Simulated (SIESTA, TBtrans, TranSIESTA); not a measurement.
# Green-function transport: C8 chain between two Si chains, part 4 of 4

Aim: the current through C8 chain between two Si chains as the bias grows, with the potential solved under bias. The current runs along the third cell vector; the first and last atoms are layers of the leads.

SIESTA 5.4.2, TranSIESTA 5.4.2 and TBtrans 5.4.2; PBE, numerical atomic orbitals (SZP), PseudoDojo norm-conserving files converted to PSML; Green functions with half-infinite leads (the session's first sound run).

So far, transmission at the Fermi level: step 4 (transmission at zero bias) 1.43; step 6 (bias 0.3 V) 1.41; step 8 (bias 0.6 V) 1.36; step 10 (bias 0.9 V) 1.27.

### 11. The open system under bias, bias 1.2 V

This step: PBE, numerical atomic orbitals (SZP), PseudoDojo norm-conserving files converted to PSML; open system by non-equilibrium Green functions (TranSIESTA 5.4.2).

The bias moves on to 1.2 V from the last converged density.

The input, DEV.fdf:

```
SystemLabel DEV
NumberOfAtoms 20
NumberOfSpecies 2
%block ChemicalSpeciesLabel
  1 14 Si
  2 6 C
%endblock ChemicalSpeciesLabel
LatticeConstant 1.0 Ang
%block LatticeVectors
  9.000000 0.000000 0.000000
  0.000000 9.000000 0.000000
  0.000000 0.000000 36.503000
%endblock LatticeVectors
AtomicCoordinatesFormat Ang
%block AtomicCoordinatesAndAtomicSpecies
  4.500000 4.500000 1.100000 1
  4.500000 4.500000 3.300000 1
  4.500000 4.500000 5.500000 1
  4.500000 4.500000 7.700000 1
  4.500000 4.500000 9.900000 1
  4.500000 4.500000 12.100000 1
  4.500000 4.500000 13.781500 2
  4.500000 4.500000 15.011500 2
  4.500000 4.500000 16.351500 2
  4.500000 4.500000 17.581500 2
  4.500000 4.500000 18.921500 2
  4.500000 4.500000 20.151500 2
  4.500000 4.500000 21.491500 2
  4.500000 4.500000 22.721500 2
  4.500000 4.500000 24.403000 1
  4.500000 4.500000 26.603000 1
  4.500000 4.500000 28.803000 1
  4.500000 4.500000 31.003000 1
  4.500000 4.500000 33.203000 1
  4.500000 4.500000 35.403000 1
%endblock AtomicCoordinatesAndAtomicSpecies
XC.Functional GGA
XC.Authors PBE
PAO.BasisSize SZP
PAO.EnergyShift 0.01 Ry
PAO.SplitNorm 0.15
Mesh.Cutoff 250 Ry
ElectronicTemperature 300 K
Spin non-polarized
MaxSCFIterations 120
SCF.MustConverge true
SCF.DM.Tolerance 0.002
SCF.H.Tolerance 0.03 eV
TS.SCF.DM.Tolerance 0.0001
TS.SCF.H.Tolerance 3.675e-04 Ry
SCF.Mixer.Method Pulay
SCF.Mixer.Weight 0.1
SCF.Mixer.History 4
WriteMullikenPop 1
%block kgrid.MonkhorstPack
  1 0 0 0.0
  0 1 0 0.0
  0 0 5 0.0
%endblock kgrid.MonkhorstPack
%block TS.Elecs
  Left
  Right
%endblock TS.Elecs
%block TS.Elec.Left
  HS ELEC.TSHS
  DM-init bulk
  chemical-potential Left
  semi-inf-direction -A3
  electrode-position 1
  bulk true
  Eta 0.0001 eV
  Out-of-core true
  tbt.Out-of-core false
%endblock TS.Elec.Left
%block TS.Elec.Right
  HS ELEC.TSHS
  DM-init bulk
  chemical-potential Right
  semi-inf-direction +A3
  electrode-position end -1
  bulk true
  Eta 0.0001 eV
  Out-of-core true
  tbt.Out-of-core false
%endblock TS.Elec.Right
%block TS.ChemPots
  Left
  Right
%endblock TS.ChemPots
%block TS.ChemPot.Left
  mu V/2
  contour.eq
    begin
      C-Left
      T-Left
    end
%endblock TS.ChemPot.Left
%block TS.Contour.C-Left
  part circle
  from -30.0 eV + V/2 to -10 kT + V/2
  points 25
  method g-legendre
%endblock TS.Contour.C-Left
%block TS.Contour.T-Left
  part tail
  from prev to inf
  points 10
  method g-fermi
%endblock TS.Contour.T-Left
%block TS.ChemPot.Right
  mu -V/2
  contour.eq
    begin
      C-Right
      T-Right
    end
%endblock TS.ChemPot.Right
%block TS.Contour.C-Right
  part circle
  from -30.0 eV - V/2 to -10 kT - V/2
  points 25
  method g-legendre
%endblock TS.Contour.C-Right
%block TS.Contour.T-Right
  part tail
  from prev to inf
  points 10
  method g-fermi
%endblock TS.Contour.T-Right
TS.Elecs.Neglect.Principal true
TS.Contours.Eq.Pole 2.5 eV
%block TS.Contours.nEq
  neq
%endblock TS.Contours.nEq
%block TS.Contour.nEq.neq
  part line
  from -|V|/2 - 5 kT to |V|/2 + 5 kT
  delta 0.02 eV
  method mid-rule
%endblock TS.Contour.nEq.neq
SaveElectrostaticPotential true
DM.UseSaveDM true
SolutionMethod transiesta
TS.Voltage 1.2 eV
TS.SCF.dQ.Converge false
TS.Contours.nEq.Eta 0.005 eV
```

The run is started by

```sh
> OMP_NUM_THREADS=1 mpirun -n 2 siesta DEV.fdf > main.scf1.2.out
```

What it wrote:

```text
[...]
initatomlists: Number of atoms, orbitals, and projectors:     20   180   280
siesta: k-grid: Number of k-points = 3
ts: Voltage                                         =    1.2000 Volts
Attempting to read DM, EDM from TSDE file... Succeeded...
InitMesh: MESH = 90 x 90 x 360 = 2916000
[...]
iscf     Eharris(eV)        E_KS(eV)     FreeEng(eV)     dDmax    Ef(eV) dHmax(eV)
[...]
ts-scf:    6    -3050.425403    -3050.443613    -3050.443613  0.001395 -5.393529  0.014366
ts-q:    46.833    14.795     1.139    14.795     1.222 -0.110E-01
[...]
ts-q:    46.833    14.795     1.139    14.795     1.223 -0.102E-01
ts-scf:    9    -3050.455811    -3050.450495    -3050.450495  0.000098 -5.393529  0.003936
[...]
SCF Convergence by DM+H criterion
max |DM_out - DM_in|         :     0.0000981413
max |H_out - H_in|      (eV) :     0.0039357426
     Q(TS) - Q(dev)          :    -0.0101952970
SCF cycle converged after 9 iterations
Total charge                  [Q]  :     79.98980
Excess charge                [dQ]  : -1.01953E-02
siesta:         Total =   -2636.434058
siesta:         Fermi =      -5.393529
dhscf: Vacuum level (max, mean) =    1.095211    0.330718 eV
Job completed
```

Run time: 19 s. Hardware: 2 MPI ranks of Arm Neoverse V1, shared host; peak memory 0.73 GiB.

The potential energy less that at 0 V, bias 1.2 V oscillates, so the rows of the table below give means over windows of 1 Å about each position, cut where the curve ends. Its maxima inside the range that stand out by 2 % of the span (Å: eV): 12.0: 0.426, 14.8: 0.197, 17.5: 0.104, 20.1: 0.00542, 22.6: -0.133, 26.5: -0.339. Its minima: 10.7: 0.223, 14.0: 0.136, 16.4: 0.00708, 19.0: -0.105, 21.6: -0.231, 24.6: -0.565.

Electrostatic, mean over the points within 1.5 Å of the atoms' projections. Potential energy less that at 0 V, bias 1.2 V against z; means over each step:

z (Å), potential energy less that at 0 V, bias 1.2 V (eV) and a bar from the least value:
```
        0      0.592 ##############################
        1      0.568 #############################
        2      0.535 #############################
        3      0.502 ############################
        4      0.469 ###########################
        5      0.437 ##########################
        6      0.414 #########################
        7      0.411 #########################
        8      0.364 ########################
        9      0.266 ######################
       10      0.254 #####################
       11      0.263 ######################
       12      0.397 #########################
       13      0.253 #####################
       14      0.153 ###################
       15      0.176 ###################
       16      0.051 ################
       17      0.060 ################
       18      0.038 ################
       19     -0.084 #############
       20     -0.017 ###############
       21     -0.149 ###########
       22     -0.189 ##########
       23     -0.203 ##########
       24     -0.451 ###
       25     -0.504 ##
       26     -0.357 ######
       27     -0.346 ######
       28     -0.397 #####
       29     -0.469 ###
       30     -0.463 ###
       31     -0.463 ###
       32     -0.480 ###
       33     -0.503 ##
       34     -0.529 #
       35     -0.558 #
       36     -0.586
```

The open region is not held to a fixed charge; it ends 0.010 electron under neutrality, which is small. Over a third of the bias falls in the electrode layers or within 2 Å of them; a longer scattering region was not tried.

### 12. Comparing the runs

Results by setting:

```tsv
bias (V)	excess charge of the open region (e)
0.3	0.00756
0.6	0.00465
0.9	-1.62e-4
1.2	-0.0102
```

The potential energy less that at 0 V (0.3) oscillates, so the rows of the table below give means over windows of 2.5 Å about each position, cut where the curve ends. Its maxima inside the range that stand out by 2 % of the span (Å: eV): 12.0: 0.107, 14.8: 0.0430, 17.4: 0.0193, 20.1: -0.00327, 22.5: -0.0306, 26.0: -0.0593. Its minima: 10.7: 0.0567, 14.0: 0.0288, 16.4: 7.6e-4, 19.0: -0.0225, 21.6: -0.0477, 24.4: -0.115.

The runs together. The potential energy less that at 0 V by z; means over each step:

```tsv
z (Å)	0.3 (eV)	0.6 (eV)	0.9 (eV)	1.2 (eV)
0.0	0.145	0.290	0.435	0.580
2.5	0.130	0.261	0.391	0.519
5.0	0.113	0.225	0.337	0.439
7.5	0.104	0.205	0.303	0.379
10.0	0.0672	0.133	0.200	0.252
12.5	0.0761	0.148	0.225	0.309
15.0	0.0289	0.0560	0.0899	0.134
17.5	0.00510	0.00742	0.0147	0.0329
20.0	-0.0174	-0.0397	-0.0600	-0.0712
22.5	-0.0467	-0.103	-0.161	-0.213
25.0	-0.0873	-0.193	-0.318	-0.456
27.5	-0.0820	-0.172	-0.269	-0.377
30.0	-0.112	-0.228	-0.346	-0.466
32.5	-0.120	-0.243	-0.368	-0.492
35.0	-0.139	-0.279	-0.419	-0.558
```

### 13. Transmission and current under bias, bias 1.2 V

This step: PBE, numerical atomic orbitals (SZP), PseudoDojo norm-conserving files converted to PSML; open system by non-equilibrium Green functions (TBtrans 5.4.2).

The input, TBT.fdf:

```
TS.Voltage 1.2 eV
%block TBT.k
  1 0 0 0.0
  0 1 0 0.0
  0 0 1 0.0
%endblock TBT.k
%block TBT.Contour.line
  from -2.0125 eV to 2.0125 eV
  delta 0.025 eV
  method mid-rule
%endblock TBT.Contour.line
TBT.T.Bulk true
TBT.DOS.Gf true
TBT.T.Eig 3
TBT.Elecs.Eta 0.0001 eV
TBT.DOS.A true
TBT.Current.Orb true
%include DEV.fdf
```

The run is started by

```sh
> OMP_NUM_THREADS=1 mpirun -n 2 tbtrans TBT.fdf > main.tbt1.2.out
```

What it wrote:

```text
[set-up: chosen lines alone; mixer, timer, moment and ruler lines and repeats of a warning are left out throughout]
                           *  WELCOME TO TBtrans  *
reinit: Reading from file TBT.fdf
reinit: System Label: DEV
tbt: Number of transport k-points = 1
tbt: Electronic temperature (reference)             =  300.0000 K
tbt: Voltage                                        =    1.2000 Volts
tbt:           >> Electrodes <<
tbt: >> Left
tbt:   Chemical shift                               =    0.600000 eV
tbt:   Electronic temperature                       =  300.000000 K
[...]
tbt:   Electronic temperature                       =  300.000000 K
tbt:   Electrode self-energy imaginary Eta          =  0.1000E-03 eV
ts:              >> TBtrans contour <<
 Left principal cell is perfect!
 Right principal cell is perfect!
Region (12): [A]-device
  [ 5 -- 16 ]
  [ 1 -- 4 ]
  [ 5 -- 8 ]
  [ 17 -- 20 ]
  [ 13 -- 16 ]
Region (4): [TRI] device region
tbt: [memory] sum of electrode and sparse: 661.945 kB
tbt: Estimated file size of DEV.TBT.nc: 4.746 MB
[...]
Currents (ensure entire Fermi function window):
Left -> Right, V [V] / I [A]:  1.20000     V / 0.578803E-04 A
Left -> Right, V [V] / P [W]:  1.20000     V / -.299640E-04 W
```

Run time: 1.3 s. Hardware: 2 MPI ranks; peak memory 0.2 GiB.

One spin; bias 1.2 V; set to 0 where a lead has no channel. The transmission by energy, zero at the mean Fermi level:

```tsv
energy (eV)	transmission
-2.000	0
-1.900	0
-1.800	0
-1.700	0
-1.600	0
-1.500	0
-1.400	0
-1.300	0
-1.200	0
-1.100	0
-1.000	0
-0.900	0
-0.800	0
-0.700	1.64
-0.600	1.04
-0.500	0.930
-0.400	0.910
-0.300	0.929
-0.200	0.976
-0.100	1.05
0.000	1.14
0.100	1.25
0.200	1.38
0.300	1.51
0.400	1.64
0.500	1.76
0.600	1.85
0.700	1.92
0.800	1.97
0.900	1.99
1.000	2.00
1.100	2.00
1.200	2.00
1.300	1.99
1.400	1.99
1.500	1.98
1.600	1.98
1.700	1.98
1.800	1.98
1.900	1.98
2.000	1.98
```

The current is 116 μA for both spins, so I/V is 1.25 G0. TBtrans prints one spin, half of that. By hand: Landauer's sum over the window from -0.6 to 0.6 eV: T at five even points is 1.04, 0.929, 1.14, 1.51, 1.85, Simpson's rule gives a mean of 1.25, and I ≈ 77.48 µS × 1.25 × 1.2 V = 116 μA, with sharp Fermi edges.

### 14. The series together

The series side by side:

```tsv
bias (V)	current (A, both spins)
0.3	3.27e-5
0.6	6.33e-5
0.9	9.07e-5
1.2	1.16e-4
```

The runs together. Transmission against energy, zero at the mean Fermi level:

```tsv
energy (eV)	0.3	0.6	0.9	1.2
-2.000	0	0	0	0
-1.800	0	0	0	0
-1.600	0	0	0	0
-1.400	0	0	0	0
-1.200	0	0	0	0
-1.000	0.313	0.130	0	0
-0.800	0.551	0.657	1.03	0
-0.600	0.786	0.832	0.908	1.04
-0.400	1.01	1.01	0.979	0.910
-0.200	1.22	1.18	1.10	0.976
0.000	1.41	1.36	1.27	1.14
0.200	1.58	1.55	1.48	1.38
0.400	1.74	1.72	1.69	1.64
0.600	1.86	1.86	1.86	1.85
0.800	1.94	1.95	1.96	1.97
1.000	1.99	1.99	1.99	2.00
1.200	2.00	2.00	2.00	2.00
1.400	1.99	1.99	1.99	1.99
1.600	1.98	1.98	1.98	1.98
1.800	1.97	1.97	1.97	1.98
2.000	1.97	1.97	1.97	1.98
```

### 15. The I-V curve

This step: PBE, numerical atomic orbitals (SZP), PseudoDojo norm-conserving files converted to PSML; open system by non-equilibrium Green functions (SIESTA post-processed).

The currents of all voltages are gathered, beside the estimate that a fixed zero-bias T(E) would give.

The current through one cell, both spins by bias:

```tsv
bias (V)	self-consistent (μA)	from the zero-bias transmission (μA)
0.000	0	0
0.300	32.7	33.1
0.600	63.3	65.8
0.900	90.7	98.0
1.200	116	129
```

### 16. Summary of results

| Item | Value |
| --- | --- |
| conductance, first run | 1.43 G₀ |
| current at 1.2 V, first run | 116 μA |

In words: The junction conducts 1.43 G0 at zero bias and carries 116 μA at 1.2 V. The junction passes 48 % of what the lead's channels allow. At 1.2 V the self-consistent current is 0.90 times what the zero-bias transmission gives. The geometry stands as built, unrelaxed; at zero bias the first case bears forces up to 6.0 eV/Å on atoms away from the electrode layers. The leads are evenly spaced chains of single atoms, an idealisation: real ones can dimerise or buckle, and some carry moments. Of the session's 14 records, 2 are not shown: repeated electrode runs and relaxations, cycles of the same form as earlier ones, some side tests of settings, or summaries that rest on unsound runs.

[Logs are printed without paths, hosts, clocks, repeated set-up lines and the standing remarks that a program may print on its own settings, such as how far it seeks lower states.]

[Hosts, paths, dates, database ids (printed as entryN), source tags and the programs' standing remarks are cut or masked in the printed files.]

[The hand estimate by Mott's formula is printed only where it lies within 25 % of the full integral.]
